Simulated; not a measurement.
# Calculated records

```cif
data_sigeo4
_symmetry_space_group_name_H-M 'F-43m'
_symmetry_Int_Tables_number 216
_cell_length_a 7.6758
_cell_length_b 7.6758
_cell_length_c 7.6758
_cell_angle_alpha 90.000
_cell_angle_beta 90.000
_cell_angle_gamma 90.000
_cell_volume 452.25
loop_
_atom_site_label
_atom_site_type_symbol
_atom_site_symmetry_multiplicity
_atom_site_Wyckoff_symbol
_atom_site_fract_x
_atom_site_fract_y
_atom_site_fract_z
_atom_site_occupancy
Si1 Si 4 a 0.00000 0.00000 0.00000 1
Ge1 Ge 4 d 0.25000 0.25000 0.75000 1
O1 O 16 e 0.12090 0.37910 0.62090 1
_calc_subject 'SiGeO4 (built on the sites of a database entry of SiO2): relaxing the cell for a phonon run'
_calc_method 'DFT PBEsol, scalar-relativistic, plane waves, PseudoDojo norm-conserving pseudopotentials'
_calc_program 'unnamed code'
_calc_settings_of_one_run 'cutoff 1142.88 eV, 4×4×4 k-mesh, fixed occupations'
_calc_cost '4 runs, 12 s in all on 8 threads of AMD EPYC 9R45, shared host (the runs of this entry)'
_calc_notes 'The structure was built from a prototype and need not be the compound’s stable phase. The starting cell was built on a prototype and not taken from a measurement, so the phase need not exist.'
_calc_space_group_after_relaxation_within_0p01_a 'F-43m'
_calc_lattice_constant_a '7.676 Å'
_calc_lattice_constant_b '7.676 Å'
_calc_lattice_constant_c '7.676 Å'
_calc_volume_per_atom '18.8 Å³'
_calc_gap_on_the_k_mesh '4.31 eV'
```

[Logs are printed without paths, hosts, clocks, repeated set-up lines and the standing remarks that a program may print on its own settings, such as how far it seeks lower states.]

[Hosts, paths, dates, database ids (printed as entryN), source tags and the programs' standing remarks are cut or masked in the printed files.]
